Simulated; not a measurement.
## Pd wire along [111], 6 atoms a period: bands by functional and under strain

Wanted: the relaxed geometry and the bands of the Pd wire along [111], 6 atoms a period.

Program: an electronic-structure code. Level of theory: DFT PBE, plane waves, PAW; relaxation of a wire's period, in the first sound run; inputs show where later runs differ. Results are calculated unless marked as measured.

This is a report of a sequence of runs, with most program output left out.

### 1. Starting point

The cell holds 6 atoms: 6 Pd. Cell: a = 9.586 Å, b = 10.017 Å, c = 6.824 Å, α = 90.0°, β = 90.0°, γ = 90.0°. Vacuum lies along a and b. The structure's axis is c.

### 2. Relaxation of atoms and period

Band widths follow the bond lengths, so the wire is relaxed first. The atoms and the third cell vector are free; the box across stays fixed as vacuum. Moments are seeded so that a magnetic state can form if it lies lower. A Fermi-Dirac smearing is set since the result may be a metal. The pressure printed is a third of the stress's trace over the whole box, vacuum included; only the stress along the axis is relaxed.

File input.yaml:

```yaml
crystal:
  lattice:
    - [9.586, 0.0, 0.0]
    - [0.0, 10.017, 0.0]
    - [0.0, 0.0, 6.8242801818]
  atoms:
    - { symbol: Pd, position: [0.354683914, 0.499999827, 0.0], spin: 0.48 }
    - { symbol: Pd, position: [0.645316161, 0.499999827, 0.0], spin: 0.48 }
    - { symbol: Pd, position: [0.500000037, 0.419711404, 0.333333333], spin: 0.48 }
    - { symbol: Pd, position: [0.645316161, 0.660576673, 0.333333333], spin: 0.48 }
    - { symbol: Pd, position: [0.500000037, 0.58028825, 0.666666667], spin: 0.48 }
    - { symbol: Pd, position: [0.645316161, 0.339422981, 0.666666667], spin: 0.48 }
magnetization:
  spin_polarized: true
kpoints:
  mp_grid: { grid: [1, 1, 12] }
scf:
  occupations: { method: fermi_dirac, width: 0.05 }
hamiltonian:
  xc: pbe
relax:
  cell: { fix: [a, b, alpha, beta, gamma] }
  max_steps: 60
```

Run with:

```
> dft run input.yaml --threads 8 --pin off --max-ram 16384MiB --backend cpu --events-out ev --progress --plain --runs-dir out
```

Wall time 53 s (8 threads of AMD EPYC 9R45, shared host); peak memory 2 GiB.

The steps of the relaxation:

```csv
step,energy less that of the first step (eV),largest force component (eV/Å),pressure (GPa),volume (Å³)
1,0.0000,1.4532,-1.81,655.29
2,-0.7860,0.7067,0.06,636.87
3,-0.9257,0.1713,-0.24,618.35
4,-0.9333,0.0302,0.04,612.34
5,-0.9317,0.0405,-0.11,618.07
6,-0.9345,0.0105,-0.02,614.67
7,-0.9432,0.1022,-0.12,617.54
8,-0.9810,0.2600,-0.26,619.78
9,-1.0756,0.4314,-0.41,621.55
10,-1.1333,0.2492,-0.49,624.11
11,-1.1891,0.0813,0.05,605.46
12,-1.1920,0.0280,-0.02,604.56
13,-1.1939,0.0368,-0.01,600.24
14,-1.1949,0.0232,0.00,596.05
15,-1.1949,0.0139,-0.02,596.35
16,-1.1949,0.0025,-0.02,596.58
17*,-1.1887,0.0030,-0.01,596.58
```

Relaxation steps marked * repeat the geometry before them on a plane-wave basis chosen anew for their cell, so energy and pressure can jump there. Relaxation step 5 was tried and not accepted.

Forces are held to the 2 operations that the run works with; a distortion that breaks them can't arise in this run.

```csv
cell as run,before,after,change
c (Å),6.824,6.213,-9.0 %
```

The atoms that moved most (Å, along periodic axes as changes of fractional coordinates times the final cell, across vacuum about the mean position):

```csv
atom,dx,dy,dz,length
Pd4,0.324,-0.587,0.228,0.708
Pd6,0.324,0.587,-0.228,0.708
Pd2,-0.236,0.000,0.000,0.236
Pd5,-0.196,0.027,-0.040,0.201
Pd3,-0.196,-0.027,0.040,0.201
Pd1,-0.022,0.000,0.000,0.022
```

Final coordinates:

```cif
data_structure
_symmetry_space_group_name_H-M 'P 1'
_symmetry_Int_Tables_number 1
_cell_length_a 9.5860
_cell_length_b 10.0170
_cell_length_c 6.2129
_cell_angle_alpha 90.000
_cell_angle_beta 90.000
_cell_angle_gamma 90.000
_cell_volume 596.58
loop_
_atom_site_label
_atom_site_type_symbol
_atom_site_fract_x
_atom_site_fract_y
_atom_site_fract_z
_atom_site_occupancy
Pd1 Pd 0.35241 0.50000 0.00000 1
Pd2 Pd 0.62073 0.50000 0.00000 1
Pd3 Pd 0.47960 0.41706 0.33970 1
Pd4 Pd 0.67915 0.60199 0.37003 1
Pd5 Pd 0.47960 0.58294 0.66030 1
Pd6 Pd 0.67915 0.39801 0.62997 1
```

This step gave:

| Quantity | Value |
| --- | --- |
| energy at zero smearing | -41827.8204 eV |
| total moment | 1.155 μB |
| absolute moment | 1.252 μB |
| cell length along the wire | 6.213 Å |

Site moment by atom:

```csv
atom,site moment (μB)
Pd1,0.141
Pd2,0.131
Pd3,0.185
Pd4,0.231
Pd5,0.185
Pd6,0.231
```

The cell's length comes to 6.213 Å with an absolute moment of 1.25 μB a cell. 1 contact a cell pass between under 1.1 and over 1.27 times the sum of covalent radii, so the wire has rearranged from the shape that names it.

### 3. The perfect wire

This step: DFT PBE, plane waves, PAW; channels and complex bands of a perfect wire.

At the relaxed period the Bloch states of the perfect wire are found at each energy: those that move forward count the open channels, and those that decay describe how a disturbance dies away inside the wire itself. An energy step of 0.035 eV is under the 0.039 eV that the program asks for its thermal average at 300 K.

File input.yaml:

```yaml
crystal:
  lattice:
    - [9.586, 0.0, 0.0]
    - [0.0, 10.017, 0.0]
    - [0.0, 0.0, 6.2128532732]
  atoms:
    - { symbol: Pd, position: [0.352406824, 0.499999827, 0.0], spin: 0.14 }
    - { symbol: Pd, position: [0.620728817, 0.499999827, 0.0], spin: 0.13 }
    - { symbol: Pd, position: [0.479603147, 0.417061281, 0.339703215], spin: 0.18 }
    - { symbol: Pd, position: [0.679145268, 0.601985894, 0.370026852], spin: 0.23 }
    - { symbol: Pd, position: [0.479603147, 0.582938373, 0.660296785], spin: 0.18 }
    - { symbol: Pd, position: [0.679145268, 0.39801376, 0.629973148], spin: 0.23 }
magnetization:
  spin_polarized: true
kpoints:
  mp_grid: { grid: [1, 1, 13] }
  band_path: { path: ["Γ", Z], npoints: 50 }
scf:
  occupations: { method: fermi_dirac, width: 0.05 }
hamiltonian:
  xc: pbe
output:
  transmission:
    e_range: [-2, 2]
    de: 0.035
    kmesh: [1, 1]
    reduced_basis: true
    leads: [[0, 0]]
  dos: { e_range: [-5, 4] }
  write_potential: true
  write_density: true
  volumetric_format: npy
  elf: true
```

It took 65 s on 8 threads; peak memory 3.1 GiB; 7.3 min of CPU time.

This step gave:

| Quantity | Value |
| --- | --- |
| energy at zero smearing | -41827.8205 eV |
| channels at the energy nearest the Fermi level, spin up | 1 |
| channels at the energy nearest the Fermi level, spin down | 1 |
| conductance of the lead as this run defines it | 1.194 G₀ |
| band gap | 0 eV |

Table of open channels of the lead by energy, zero at the Fermi level:

```csv
energy (eV),spin up,spin down
-2.00,1,0
-1.90,1,1
-1.79,0,2
-1.69,1,1
-1.58,2,1
-1.48,0,2
-1.37,0,0
-1.23,2,1
-1.12,0,2
-1.02,1,0
-0.92,0,1
-0.81,3,0
-0.70,1,3
-0.60,3,1
-0.49,0,2
-0.39,2,2
-0.28,2,2
-0.18,2,1
-0.07,1,2
-0.01,1,1
0.07,2,1
0.17,1,2
0.28,1,2
0.38,1,1
0.48,1,1
0.59,0,1
0.69,0,0
0.80,0,0
0.91,0,0
1.01,2,2
1.11,2,2
1.22,3,3
1.36,3,3
1.47,3,3
1.57,2,2
1.68,3,3
1.78,1,3
1.89,1,1
1.99,1,1
```

Spin up; the slowest values at each energy, most degenerate partners merged, listed up to 1.5 1/Å. The Im kz of the slowest decaying states by energy, zero at the Fermi level:

```csv
energy (eV),decay 1 (Å⁻¹),decay 2 (Å⁻¹),decay 3 (Å⁻¹),decay 4 (Å⁻¹)
-2.0000,0.0962,0.101,0.277,0.292
-1.7550,0.0305,0.0601,0.0736,0.146
-1.5100,0.111,0.122,0.193,0.218
-1.2650,0.0716,0.129,0.207,0.214
-0.9850,0.0156,0.0986,0.178,0.247
-0.7400,0.0301,0.227,0.264,0.267
-0.4950,0.0352,0.130,0.190,0.268
-0.2500,0.0288,0.0340,0.178,0.251
-0.0050,0.0676,0.335,0.346,0.399
0.2400,0.189,0.307,0.360,0.420
0.4850,0.124,0.344,0.345,0.482
0.7650,0.0714,0.270,0.491,0.545
1.0100,0.158,0.552,0.572,0.630
1.2550,0.00283,0.521,0.620,0.754
1.5000,0.00506,0.479,0.670,0.772
1.7450,0.425,0.734,0.775,0.813
```

Spin down; the slowest values at each energy, most degenerate partners merged, listed up to 1.5 1/Å. The Im kz of the slowest decaying states by energy, zero at the Fermi level:

```csv
energy (eV),decay 1 (Å⁻¹),decay 2 (Å⁻¹),decay 3 (Å⁻¹),decay 4 (Å⁻¹)
-2.000,0.0682,0.157,0.308,0.364
-1.790,0.0205,0.0876,0.175,0.245
-1.615,0.0352,0.0434,0.0739,0.171
-1.405,0.0875,0.104,0.196,0.210
-1.195,0.0336,0.0713,0.112,0.228
-0.985,0.110,0.118,0.152,0.291
-0.810,0.0182,0.0734,0.208,0.231
-0.600,0.0735,0.209,0.226,0.314
-0.390,0.161,0.252,0.272,0.314
-0.215,0.133,0.162,0.322,0.349
-0.005,0.0468,0.173,0.189,0.420
0.205,0.345,0.385,0.409,0.538
0.415,0.196,0.277,0.359,0.442
0.590,0.0921,0.317,0.342,0.483
0.800,0.0747,0.285,0.437,0.531
1.010,0.199,0.531,0.551,0.590
1.185,0.0603,0.532,0.580,0.666
1.395,0.501,0.625,0.750,0.752
1.605,0.0106,0.461,0.672,0.760
1.815,0.413,0.733,0.764,0.799
```

Spin density in the ca plane at fractional y = 0.398, with atoms of Pd within 0.2 Å of it.

Ten even steps from '0' (0.00 e/Å³) to '9' (0.16 e/Å³), each cell a mean:
```
00000000000000000
00000000000000000
00000000000000000
00000000000000000
00000000000000000
00000000001210000
00000000034740000
00000000169951000
00000000047420000
00000000001100000
00000022000000000
00002288100000000
00002564100000000
00001341000000000
00000010000000000
00000000000000000
00000000000000000
00000000000000000
00000000000000000
00000000000000000
00000000000000000
00000000000000000
00000000000000000
00000000000000000
```
Columns run along c (6.2 Å), rows up along a (9.6 Å). Atoms in or near the plane, at fractional coordinates: Pd at (0.34, 0.48), Pd at (0.63, 0.68).

Electrostatic potential energy in the ca plane at fractional y = 0.398, with atoms of Pd within 0.2 Å of it. With pseudopotentials it is smooth inside the atoms' cores, unlike the true potential.

Values in eV, 13 rows by 16 columns, each cell a mean:
```
  3   4   4   4   4   4   4   4   4   3   3   3   3   3   3   3
  4   4   4   4   4   4   4   3   3   3   3   3   3   3   3   3
  3   3   4   4   4   4   3   2   0  -5  -7  -3   0   2   3   3
  1   2   3   4   4   4   2  -2 -23 -41 -44 -38 -14   0   2   1
 -5  -2   1   3   3   2   1  -3 -24 -42 -44 -39 -15  -1  -1  -4
 -2   0   1  -2 -13 -21 -18  -7  -3  -7  -8  -4   1   2   1  -1
  2   2  -1 -17 -43 -46 -46 -29  -4   2   3   4   4   4   3   3
 -2   0   0  -7 -24 -32 -28 -12   0   3   4   4   4   3   2  -1
 -6  -2   1   1   1   0   0   2   3   4   4   4   4   2   0  -4
  0   1   2   3   3   3   3   3   4   4   4   4   3   3   2   0
  3   3   3   3   3   3   4   4   4   4   4   4   3   3   3   3
  3   3   3   3   3   3   4   4   4   4   4   3   3   3   3   3
  3   3   3   3   4   4   4   4   4   4   4   3   3   3   3   3
```
Columns run along c (6.2 Å; values clipped at the 3rd and 97th percentile), rows up along a (9.6 Å). Atoms in or near the plane, at fractional coordinates: Pd at (0.34, 0.48), Pd at (0.63, 0.68).

ELF in the ca plane at fractional y = 0.398, with atoms of Pd within 0.2 Å of it. It is the smooth field of the valence electrons, not physical close to the nuclei.

Values, 13 rows by 16 columns, each cell a mean:
```
0.00 0.00 0.00 0.00 0.00 0.01 0.01 0.02 0.02 0.03 0.02 0.02 0.01 0.01 0.00 0.00
0.02 0.01 0.01 0.01 0.02 0.03 0.04 0.06 0.08 0.10 0.09 0.07 0.05 0.04 0.03 0.02
0.07 0.06 0.05 0.04 0.05 0.07 0.09 0.13 0.19 0.27 0.28 0.20 0.14 0.12 0.11 0.10
0.20 0.16 0.12 0.10 0.10 0.12 0.13 0.20 0.43 0.50 0.44 0.49 0.35 0.21 0.21 0.22
0.32 0.25 0.18 0.17 0.18 0.19 0.18 0.22 0.43 0.47 0.43 0.51 0.37 0.22 0.23 0.30
0.27 0.25 0.21 0.23 0.35 0.42 0.35 0.23 0.22 0.28 0.30 0.25 0.19 0.17 0.18 0.24
0.21 0.22 0.19 0.35 0.52 0.40 0.48 0.45 0.21 0.17 0.17 0.15 0.13 0.13 0.15 0.18
0.25 0.24 0.20 0.26 0.43 0.47 0.46 0.32 0.16 0.13 0.12 0.10 0.11 0.15 0.19 0.23
0.33 0.27 0.20 0.17 0.18 0.19 0.17 0.12 0.08 0.06 0.05 0.07 0.11 0.18 0.24 0.31
0.17 0.15 0.11 0.09 0.08 0.07 0.06 0.04 0.03 0.02 0.02 0.04 0.07 0.11 0.15 0.17
0.04 0.04 0.03 0.02 0.02 0.02 0.01 0.01 0.00 0.00 0.01 0.01 0.02 0.03 0.04 0.04
0.01 0.01 0.01 0.00 0.00 0.00 0.00 0.00 0.00 0.00 0.00 0.00 0.00 0.00 0.01 0.01
0.00 0.00 0.00 0.00 0.00 0.00 0.00 0.00 0.00 0.00 0.00 0.00 0.00 0.00 0.00 0.00
```
Columns run along c (6.2 Å), rows up along a (9.6 Å). Atoms in or near the plane, at fractional coordinates: Pd at (0.34, 0.48), Pd at (0.63, 0.68).

By hand: the program gives 9.6319 × 10^13 S/m² over the cell's cross-section of 96.02 Å² = 9.602 × 10^-19 m², so one cell conducts 9.249 × 10^-5 S. Divided by G0 = 2e²/h = 7.748 × 10^-5 S this is 1.19 G0, a resistance of 10.8 kΩ.

At the computed energy nearest the Fermi level there are 1 spin-up and 1 spin-down channels, and the thermal average gives 1.19 G₀.

### 4. Another level of theory, level LDA, cutoff 420 eV

This step: DFT LDA, plane waves, PAW; bands of a perfect wire at the PBE geometry.

The atoms stay at the PBE geometry and the functional changes. At fixed atoms LDA and the gradient-corrected functionals usually give like bands; this run checks that. Against the first PBE run of this kind, the mesh along the wire has 10 points against 13.

input.yaml, the sections that differ from step 3:

```yaml
kpoints:
  mp_grid: { grid: [1, 1, 10] }
  band_path: { path: ["Γ", Z], npoints: 50 }
hamiltonian:
  xc: lda
# crystal, magnetization, scf: as in step 3
# output: removed
```

Run time: 11 s. Hardware: 8 threads; peak memory 3 GiB.

Numbers from this step:

```yaml
energy_at_zero_smearing: -41054.6845 eV
total_moment: 0.3302 μB
absolute_moment: 0.3483 μB
```

Bands cross the Fermi level, as under PBE at the relaxed period, with an absolute moment of 0.35 μB a cell.

### 5. Levels at the same atoms, level PBEsol, cutoff 420 eV

This step: DFT PBEsol, plane waves, PAW; bands of a perfect wire at the PBE geometry.

input.yaml, as its differences from that of step 4:

```diff
@@ -20,2 +20,2 @@
 hamiltonian:
-  xc: lda
+  xc: pbesol
```

Elapsed: 11 s, on 8 threads; peak memory 3 GiB; 86 s of CPU time.

Bands cross the Fermi level, as under PBE at the relaxed period, with an absolute moment of 1.04 μB a cell.

For the absolute moment, step 4 gave 0.348 μB; this run, with PBEsol PBE, gives 1.04 μB (+199 %).

### 6. Levels at the same atoms, level r2SCAN, cutoff 500 eV

This step: DFT r2SCAN, plane waves, PAW; bands of a perfect wire at the PBE geometry.

The atoms stay at the PBE geometry and the functional changes. r2SCAN also reads the kinetic-energy density; it often gives larger moments and wider gaps than PBE, at a higher cost. Against the first PBE run of this kind, the cutoff is 500 eV against 420 and the mesh along the wire has 10 points against 13.

input.yaml, as its differences from that of step 5:

```diff
@@ -20,2 +20,2 @@
 hamiltonian:
-  xc: pbesol
+  xc: r2scan
```

The job ended after 24 s (8 threads; peak memory 4.5 GiB).

Bands cross the Fermi level, as under PBE at the relaxed period, with an absolute moment of 2.96 μB a cell.

Between step 4 and this run (r2SCAN PBE and cutoff 500 eV) the value for the absolute moment moves from 0.348 μB to 2.96 μB (+750 %).

### 7. Another level of theory, level PBE, no spin, cutoff 420 eV

This step: DFT PBE, plane waves, PAW; bands of a perfect wire at the PBE geometry.

The same atoms without spin show what the magnetic order does to the bands. Against the first PBE run of this kind, the mesh along the wire has 10 points against 13.

input.yaml, the sections that differ from step 6:

```yaml
crystal:
  lattice:
    - [9.586, 0.0, 0.0]
    - [0.0, 10.017, 0.0]
    - [0.0, 0.0, 6.2128532732]
  atoms:
    - { symbol: Pd, position: [0.352406824, 0.499999827, 0.0] }
    - { symbol: Pd, position: [0.620728817, 0.499999827, 0.0] }
    - { symbol: Pd, position: [0.479603147, 0.417061281, 0.339703215] }
    - { symbol: Pd, position: [0.679145268, 0.601985894, 0.370026852] }
    - { symbol: Pd, position: [0.479603147, 0.582938373, 0.660296785] }
    - { symbol: Pd, position: [0.679145268, 0.39801376, 0.629973148] }
hamiltonian:
  xc: pbe
# kpoints, scf: as in step 6
# magnetization: removed
```

Elapsed: 4.9 s, on 8 threads; peak memory 2.3 GiB.

The electronic bands at the labelled points (eV, zero at the Fermi level):

```csv
point,band 51,band 52,band 53,band 54,band 55,band 56,band 57,band 58
Γ,-0.32,-0.20,-0.14,-0.08,-0.07,0.59,1.20,2.11
halfway,-0.35,-0.30,-0.15,-0.08,0.10,0.55,0.99,1.49
Z,-0.35,-0.31,-0.13,-0.03,0.12,0.23,1.55,1.64
```

Bands cross the Fermi level, as under PBE at the relaxed period.

### 8. With spin-orbit coupling

This step: DFT PBE, plane waves, fully relativistic PAW; bands of a perfect wire with spin-orbit coupling.

Spin-orbit coupling mixes the spins and splits bands that cross or touch without it, so it can open or close channels. Fully relativistic datasets take the place of the scalar ones. Against the first PBE run of this kind, the mesh along the wire has 9 points against 13.

File input.yaml:

```yaml
crystal:
  lattice:
    - [9.586, 0.0, 0.0]
    - [0.0, 10.017, 0.0]
    - [0.0, 0.0, 6.2128532732]
  atoms:
    - { symbol: Pd, position: [0.352406824, 0.499999827, 0.0], spin: 0.14, spin_axis: [0.0, 0.0, 1.0] }
    - { symbol: Pd, position: [0.620728817, 0.499999827, 0.0], spin: 0.13, spin_axis: [0.0, 0.0, 1.0] }
    - { symbol: Pd, position: [0.479603147, 0.417061281, 0.339703215], spin: 0.18, spin_axis: [0.0, 0.0, 1.0] }
    - { symbol: Pd, position: [0.679145268, 0.601985894, 0.370026852], spin: 0.23, spin_axis: [0.0, 0.0, 1.0] }
    - { symbol: Pd, position: [0.479603147, 0.582938373, 0.660296785], spin: 0.18, spin_axis: [0.0, 0.0, 1.0] }
    - { symbol: Pd, position: [0.679145268, 0.39801376, 0.629973148], spin: 0.23, spin_axis: [0.0, 0.0, 1.0] }
kpoints:
  mp_grid: { grid: [1, 1, 9] }
  band_path: { path: ["Γ", Z], npoints: 50 }
scf:
  occupations: { method: fermi_dirac, width: 0.05 }
hamiltonian:
  xc: pbe
  pseudopotentials: { kind: paw_fr }
magnetization:
  noncollinear: true
  spin_orbit: true
```

The job ended after 72 s (8 threads; peak memory 8 GiB).

Numbers from this step:

```yaml
energy_at_zero_smearing: -41840.2011 eV
total_moment: 1.056 μB
absolute_moment: 1.168 μB
```

Electronic bands along the path, in eV, zero at the Fermi level:

```csv
point,band 105,band 106,band 107,band 108,band 109,band 110,band 111,band 112
Γ,-0.20,-0.17,-0.15,-0.06,-0.02,0.01,0.51,0.59
halfway,-0.25,-0.17,-0.11,-0.04,0.01,0.16,0.45,0.57
Z,-0.24,-0.16,-0.08,0.01,0.07,0.14,0.16,0.29
```

Bands cross the Fermi level, as under PBE at the relaxed period, with an absolute moment of 1.17 μB a cell.

(Part 1 of 2 ends here.)

[Logs are printed without paths, hosts, clocks, repeated set-up lines and the standing remarks that a program may print on its own settings, such as how far it seeks lower states.]

[Hosts, paths, dates, database ids (printed as entryN), source tags and the programs' standing remarks are cut or masked in the printed files.]
